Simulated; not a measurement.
# Calculated records

## How much does Rh in Mo(100), 2x2 scatter?

The cell holds 72 atoms: 71 Mo and 1 Rh. Cell: a = 6.294 Å, b = 6.294 Å, c = 28.323 Å, α = 90.0°, β = 90.0°, γ = 90.0°. It derives from Mo. Regions: lead, 40 atoms (40 Mo); scattering region, 32 atoms (31 Mo and 1 Rh). The structure is stacked along c, and the current runs across the ab planes.

| Item | Value |
| --- | --- |
| method | plane-wave DFT, PBE, PAW files; ballistic transport by layer matching (Landauer), zero bias; PAW set soft_1 (and 1 further level or step) |
| program | unnamed code |
| settings of one run | cutoff 420 eV, 4×4×1 k-mesh, Fermi-Dirac occupations, smearing width 0.1 eV, face Mo(100), defect Rh, site substitutional, lateral cell 2x2, PAW set soft 1 |
| cost | 1 run, 4.7 min in all on 4 threads of Intel Xeon Platinum 8375C at 2.90GHz (Ice Lake), shared host (the runs of this entry) |
| notes | This run has no spin polarisation although its electron count is odd. |
| share of channels that pass, rigid | 0.788 |
| area resistance, rigid | 0.209 fΩ m² |
| resistivity per at.% from the area resistance, times 3/4, rigid | 3.98 µΩ cm |

The plane of defects adds 0.21 fΩ m². Scaled to one atomic per cent that is 5.3 µΩ cm as it stands and 4.0 with the factor 3/4 for isotropic scattering on a spherical Fermi surface; with the reflection in place of the resistance taken as linear in the density it would be 3.1. These are rough estimates of the dilute value, not bounds. One Rh in each 2x2 cell reflects 21 % of the lead's channels.

[Hosts, paths, dates, database ids (printed as entryN), source tags and the programs' standing remarks are cut or masked in the printed files.]
